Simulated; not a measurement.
# Simulated STM of Rh(100)-(3x1)-Ge surface alloy, part 3 of 3

Wanted: filled- and empty-state images of Rh(100)-(3x1)-Ge surface alloy.

Plane-wave DFT, PBE-D3(BJ), built-in PAW (the session's first sound run).

So far, work function, upper face (eV): step 2 (relaxation) 4.89; step 3 (images and spectra) 4.90.

### Step 4. A changed input

Level of this step: plane-wave DFT, PBE-D3(BJ), built-in PAW; Tersoff-Hamann images.

A run with a changed input: it repeats the earlier run that gave the images with kpoints.mp_grid.grid from [8, 22, 1] to [2, 6, 1]; its output block differs too.

File input.yaml:

```yaml
crystal:
  lattice:
    - [8.0610173055, 0.0, 0.0]
    - [0.0, 2.6870057685, 0.0]
    - [0.0, 0.0, 23.0]
  atoms:
    - { symbol: Rh, position: [0.1666666667, 0.5, 0.3695652174] }
    - { symbol: Rh, position: [0.5000000017, 0.5, 0.3695652174] }
    - { symbol: Rh, position: [0.8333333317, 0.5, 0.3695652174] }
    - { symbol: Rh, position: [1.7e-09, 0.0, 0.452173913] }
    - { symbol: Rh, position: [0.3333333317, 0.0, 0.452173913] }
    - { symbol: Rh, position: [0.6666666667, 0.0, 0.452173913] }
    - { symbol: Rh, position: [0.1666666667, 0.5, 0.5360520044] }
    - { symbol: Rh, position: [0.5018314696, 0.5, 0.5348629552] }
    - { symbol: Rh, position: [0.8315018637, 0.5, 0.5348629552] }
    - { symbol: Rh, position: [-0.0041666045, 0.0, 0.6164233462] }
    - { symbol: Rh, position: [0.3374999378, 0.0, 0.6164233462] }
    - { symbol: Ge, position: [0.6666666667, 0.0, 0.6158493969] }
kpoints:
  mp_grid: { grid: [2, 6, 1] }
hamiltonian:
  xc: pbe
  dispersion: d3bj
scf:
  occupations: { method: fermi_dirac, width: 0.05 }
  convergence: { dr2_threshold: 1.0e-09 }
  n_extra_bands: 25
efield:
  axis: 3
  dipole_correction: true
  ramp_position: 0.97
  ramp_width: 0.06
output:
  band_densities: [{ e_range: [-0.5, 0] }, { e_range: [0, 0.5] }]
  write_potential: true
  write_density: true
  volumetric_format: npy
```

Started as:

```
$ dft run input.yaml --threads 4 --pin off --max-ram 6144MiB --backend cpu --events-out ev --progress --plain --runs-dir out
```

Numbers of over 12 decimals in the logs are rounded to 6 here.

The log of the run:

```text
[...]
Crystal: 12 atoms, lattice volume = 498.180 Å³
Basis set: ecut = 420 eV, 9827 PW (Γ)
Bands: 126, of which v1, the nominal top of the filled ones, is band 101 counted from 1 (100 counted from 0)
Symmetry: 4 space group operations
[...]
k-points: 8 of 12
[...]
SCF iter   1: F=—  HF=-74726.891306 eV  |F-HF|=—  |Δ(HF+E_count)|=         —  Δρ=1.25e-2  dr2=7.19e0  ethr=1.77e-3  p=0.061 e·Å  D=2.20e-2 V/Å  ΔV_dip=-0.51 eV  dr2_dipole=2.29e0  V_vac-E_F(+/−)=4.31/4.82 eV  ⟨swp⟩=8.2  Hψ=4522  notcnv=0  defer=42
[...]
SCF iter  13: F=-74726.776659 eV  HF=-74726.776659 eV  |F-HF|=1.02e-10  |Δ(HF+E_count)|=   1.85e-9  Δρ=1.33e-7  dr2=1.67e-10  ethr=1.00e-12  p=0.023 e·Å  D=8.46e-3 V/Å  ΔV_dip=-0.19 eV  dr2_dipole=4.63e-12  V_vac-E_F(+/−)=4.91/5.10 eV  ⟨swp⟩=16.8  Hψ=3748  notcnv=0
SCF 1 converged in 13 iterations: F = -74726.776659 eV  dr2 = 1.67e-10
[...]
SCF converged after 13 iterations
Free energy (F): -74726.776659 eV
[...]
Internal energy: -74726.581068 eV  (E = F + TS)
E sigma→0 (E₀):  -74726.678863 eV
Entropy (-TS):   -0.195591 eV (-16.299 meV/atom)
Fermi energy:    3.901514 eV
Dipole field:    D = 0.008460 V/Å  (p = 0.023291 e·Å, saw-weighted, corrected)
Work function:   Φ+ = 4.9085 eV   Φ− = 5.1031 eV
[...]
--- Band table (eV; the first three rows and the last of 8) ---
  k-point 0: bands = [... 97 lower, 3.6016, 3.6150, 3.7062, 3.8515, 3.8559, 3.9604, 4.0197, 4.0460, ... 21 higher]
  k-point 1: bands = [... 97 lower, 3.3179, 3.4691, 3.5034, 3.6719, 3.7574, 3.9126, 3.9233, 3.9811, ... 21 higher]
  k-point 2: bands = [... 97 lower, 3.6315, 3.7136, 3.8261, 3.8846, 3.9665, 3.9946, 4.0541, 4.2222, ... 21 higher]
  k-point 7: bands = [... 97 lower, 4.3341, 4.3431, 4.3626, 4.4058, 4.5554, 4.8988, 4.9503, 4.9728, ... 21 higher]
--- Band densities, each state counted as filled ---
  window                                       electrons  max residual (eV)  cut levels
  e_range: [-0.5, 0]                            9.500000             3.2e-6           0
  e_range: [0, 0.5]                            10.166667             5.1e-5           0
```

Wall time 16 s (4 threads of Arm Neoverse V2, shared host); peak memory 1.6 GiB.

| quantity | this run | earlier run | difference |
| --- | --- | --- | --- |
| work function, upper face (eV) | 4.909 | 4.901 | 0.0076 |
| work function, lower face (eV) | 5.103 | 5.078 | 0.025 |
| dipole along the normal (e·Å) | 0.02329 | 0.02122 | 0.0021 |
| decay constant at -0.5 V (Å⁻¹) | 1.212 | 1.208 | 0.0038 |
| corrugation at -0.5 V, setpoint from 3.5 Å (Å) | 0.1885 | 0.4707 | -0.28 |
| decay constant at +0.5 V (Å⁻¹) | 1.170 | 1.168 | 0.0022 |
| corrugation at +0.5 V, setpoint from 3.5 Å (Å) | 0.9275 | 0.3912 | 0.54 |

What moves beyond 0.01 in its unit (for the dipole 0.5 % and 5e-5 e·Å, for corrugations under 0.1 Å a tenth of their size): corrugation at +0.5 V, setpoint from 3.5 Å (+0.536 Å), corrugation at -0.5 V, setpoint from 3.5 Å (-0.282 Å), dipole along the normal (+0.00207 e·Å) and work function, lower face (+0.0249 eV).

The change shows in the results, which are not taken further.

### Step 5. Varying the input: efield.amplitude = -0.3 and efield.ramp_width = 0.15

Another changed input: it repeats the earlier run that gave the images with efield.amplitude to -0.3 and efield.ramp_width from 0.06 to 0.15; its output block differs too.

Changes to input.yaml since step 4:

```diff
@@ -19,3 +19,3 @@
 kpoints:
-  mp_grid: { grid: [2, 6, 1] }
+  mp_grid: { grid: [8, 22, 1] }
 hamiltonian:
@@ -31,3 +31,4 @@
   ramp_position: 0.97
-  ramp_width: 0.06
+  ramp_width: 0.15
+  amplitude: -0.3
 output:
```

The log of the run:

```text
[...]
Crystal: 12 atoms, lattice volume = 498.180 Å³
Basis set: ecut = 420 eV, 9827 PW (Γ)
Bands: 126, of which v1, the nominal top of the filled ones, is band 101 counted from 1 (100 counted from 0)
Symmetry: 4 space group operations
[...]
k-points: 60 of 176
[...]
SCF iter   1: F=—  HF=-74732.015633 eV  |F-HF|=—  |Δ(HF+E_count)|=         —  Δρ=5.75e-2  dr2=1.94e1  ethr=3.10e-3  p=-0.314 e·Å  D=-1.14e-1 V/Å  ΔV_dip=2.62 eV  dr2_dipole=5.67e-1  V_vac-E_F(+/−)=3.86/6.94 eV  ⟨swp⟩=8.2  Hψ=32537  notcnv=0  defer=255
[...]
SCF iter  14: F=-74727.093537 eV  HF=-74727.093537 eV  |F-HF|=1.75e-10  |Δ(HF+E_count)|=   1.46e-9  Δρ=1.08e-7  dr2=1.44e-10  ethr=1.00e-12  p=-0.301 e·Å  D=-1.09e-1 V/Å  ΔV_dip=2.51 eV  dr2_dipole=9.84e-12  V_vac-E_F(+/−)=2.96/6.15 eV  ⟨swp⟩=16.3  Hψ=26099  notcnv=0
SCF 1 converged in 14 iterations: F = -74727.093537 eV  dr2 = 1.44e-10
[...]
SCF converged after 14 iterations
Free energy (F): -74727.093537 eV
[...]
Internal energy: -74726.934596 eV  (E = F + TS)
E sigma→0 (E₀):  -74727.014067 eV
Entropy (-TS):   -0.158941 eV (-13.245 meV/atom)
Fermi energy:    4.141860 eV
Dipole field:    D = -0.109284 V/Å  (p = -0.300872 e·Å, saw-weighted, corrected)
Work function:   not extracted (applied field tilts the vacuum); planar V_es + V_field profile in the machine report
[...]
--- Band table (eV; the first three rows and the last of 60) ---
  k-point 0: bands = [... 97 lower, 3.8406, 3.8435, 3.9279, 4.0791, 4.0962, 4.1934, 4.2451, 4.2705, ... 21 higher]
  k-point 1: bands = [... 97 lower, 3.7612, 3.8975, 3.9668, 4.0720, 4.0950, 4.1619, 4.1877, 4.2786, ... 21 higher]
  k-point 2: bands = [... 97 lower, 3.7766, 3.7788, 3.8889, 3.9833, 4.0122, 4.1258, 4.1389, 4.2740, ... 21 higher]
  k-point 59: bands = [... 97 lower, 4.5581, 4.5766, 4.5859, 4.6297, 4.7629, 5.1183, 5.1384, 5.1687, ... 21 higher]
--- Band densities, each state counted as filled ---
  window                                       electrons  max residual (eV)  cut levels
  e_range: [-0.5, 0]                           10.159091             4.7e-6           0
  e_range: [0, 0.5]                             9.295455             1.1e-4           0
```

Wall time 2.7 min (4 threads); peak memory 4.1 GiB; 11 min of CPU time.

This step gave:

* energy at zero smearing: -74727.0141 eV
* dipole along the normal: -0.3009 e·Å
* decay constant at -0.5 V: 1.100 Å⁻¹
* decay constant at +0.5 V: 1.053 Å⁻¹

Tip height over the top atom over a1 and a2. Constant current at the density 9.732e-05 e/Å^3, sample bias -0.5 V.

Values in Å, 12 rows by 16 columns, each cell a mean:
```
3.64 3.63 3.61 3.61 3.63 3.64 3.60 3.51 3.39 3.27 3.21 3.22 3.28 3.40 3.52 3.60
3.63 3.62 3.60 3.60 3.62 3.63 3.60 3.51 3.39 3.27 3.21 3.21 3.27 3.40 3.52 3.60
3.63 3.61 3.59 3.59 3.62 3.62 3.59 3.50 3.38 3.26 3.19 3.20 3.26 3.39 3.51 3.59
3.62 3.61 3.58 3.58 3.61 3.62 3.58 3.49 3.37 3.25 3.18 3.19 3.25 3.38 3.50 3.59
3.61 3.60 3.57 3.57 3.60 3.61 3.58 3.49 3.36 3.24 3.17 3.17 3.24 3.37 3.50 3.58
3.61 3.59 3.57 3.57 3.60 3.61 3.57 3.48 3.36 3.23 3.17 3.17 3.24 3.37 3.49 3.58
3.61 3.60 3.57 3.57 3.60 3.61 3.58 3.49 3.36 3.23 3.17 3.17 3.24 3.37 3.49 3.58
3.62 3.60 3.58 3.58 3.60 3.61 3.58 3.49 3.37 3.24 3.18 3.18 3.25 3.38 3.50 3.58
3.62 3.61 3.59 3.59 3.61 3.62 3.59 3.50 3.37 3.25 3.19 3.19 3.26 3.39 3.51 3.59
3.63 3.62 3.60 3.60 3.62 3.63 3.59 3.50 3.38 3.26 3.20 3.21 3.27 3.39 3.51 3.60
3.64 3.63 3.61 3.61 3.63 3.63 3.60 3.51 3.39 3.27 3.21 3.22 3.28 3.40 3.52 3.60
3.64 3.63 3.61 3.61 3.63 3.64 3.60 3.51 3.39 3.27 3.22 3.22 3.28 3.40 3.52 3.60
```
Columns: a1 from 0 to 0.963; rows upwards: a2 from 0 to 0.944.

Tip height over the top atom over a1 and a2. Constant current at the density 7.348e-05 e/Å^3, sample bias +0.5 V.

Ten even steps from '_' (3.23 Å) to '@' (3.66 Å):
```
@@@@@@@@@@@@@@@@@@@@%%##**==--::..........::--==**##%%
@@@@@@@@@@@@@@@@@@@@%%##**==--::..........::--==**##%%
@@@@@@@@@@@@@@@@@@@@%%##**==--::..........::--==**##%%
%%@@@@@@@@@@@@@@@@%%%%##++==::......__......::==++##%%
%%@@@@@@@@@@@@@@@@%%##**++--::..__________..::--++**##
%%%%@@@@%%%%@@@@%%%%##**++--::..__________..::--++**##
%%%%%%%%%%%%%%%%%%%%##**==--..______________..--==**##
%%%%%%%%%%%%%%%%%%%%##**==--..______________..--==**##
%%%%%%%%%%%%%%%%%%%%##**==--..______________..--==**##
%%%%%%%%%%%%%%%%%%%%##**==--..______________..--==**##
%%%%%%%%%%%%%%%%%%%%##**==--..______________..--==**##
%%%%@@@@%%%%@@@@%%%%##**++--::..__________..::--++**##
%%@@@@@@@@@@@@@@@@%%##**++--::..__________..::--++**##
%%@@@@@@@@@@@@@@@@%%%%##++==::......__......::==++##%%
@@@@@@@@@@@@@@@@@@@@%%##**==--::..........::--==**##%%
@@@@@@@@@@@@@@@@@@@@%%##**==--::..........::--==**##%%
@@@@@@@@@@@@@@@@@@@@%%##**==--::..........::--==**##%%
@@@@@@@@@@@@@@@@@@@@%%##**==--::..........::--==**##%%
```
Columns: a1 from 0 to 0.963; rows upwards: a2 from 0 to 0.944.

| quantity | this run | earlier run | difference |
| --- | --- | --- | --- |
| dipole along the normal (e·Å) | -0.3009 | 0.02122 | -0.32 |
| decay constant at -0.5 V (Å⁻¹) | 1.100 | 1.208 | -0.11 |
| corrugation at -0.5 V, setpoint from 3.5 Å (Å) | 0.4848 | 0.4707 | 0.014 |
| decay constant at +0.5 V (Å⁻¹) | 1.053 | 1.168 | -0.11 |
| corrugation at +0.5 V, setpoint from 3.5 Å (Å) | 0.4277 | 0.3912 | 0.036 |

The applied field differs between the two, so the dipoles differ in any case.

Besides the dipole, what moves beyond 0.01 in its unit (for the dipole 0.5 % and 5e-5 e·Å, for corrugations under 0.1 Å a tenth of their size): decay constant at +0.5 V (-0.115 Å⁻¹), decay constant at -0.5 V (-0.109 Å⁻¹), corrugation at +0.5 V, setpoint from 3.5 Å (+0.0364 Å) and corrugation at -0.5 V, setpoint from 3.5 Å (+0.014 Å).

### Step 6. Results

```
work function                                                         : 4.90 eV
filled states, sample bias -0.1 V, setpoint the mean density at 3.5 Å : corrugation 0.29 Å, highest over Rh
filled states, sample bias -0.5 V, setpoint the mean density at 3.5 Å : corrugation 0.47 Å, highest over Rh
filled states, sample bias -1 V, setpoint the mean density at 3.5 Å   : corrugation 0.52 Å, highest over Rh
empty states, sample bias +0.1 V, setpoint the mean density at 3.5 Å  : corrugation 0.29 Å, highest over Rh
empty states, sample bias +0.5 V, setpoint the mean density at 3.5 Å  : corrugation 0.39 Å, highest over Rh
empty states, sample bias +1 V, setpoint the mean density at 3.5 Å    : corrugation 0.43 Å, highest 0.8 Å off the nearest upper atom (Rh)
```

What this shows: The bright spots lie over Rh in the filled states and over Rh or, by bias and height, over a point to the side of Rh in the empty states, with corrugations from 0.29 to 0.52 Å. Between 3 and 5 Å the density falls as exp(−2κz) with κ from 1.13 to 1.23 Å⁻¹, so the current drops by a factor of 9.6 to 12 per ångström. Windows of 0.1 eV or less hold few states of the mesh, so their images are sensitive to sampling. The Tersoff-Hamann model takes an s-wave tip and leaves out forces between tip and sample. The in-plane cell was held at the value typed in, not relaxed. Spin-orbit coupling is left out, which matters for the bands of elements this heavy.

[Logs are printed without paths, hosts, clocks, repeated set-up lines and the standing remarks that a program may print on its own settings, such as how far it seeks lower states.]

[Hosts, paths, dates, database ids (printed as entryN), source tags and the programs' standing remarks are cut or masked in the printed files.]
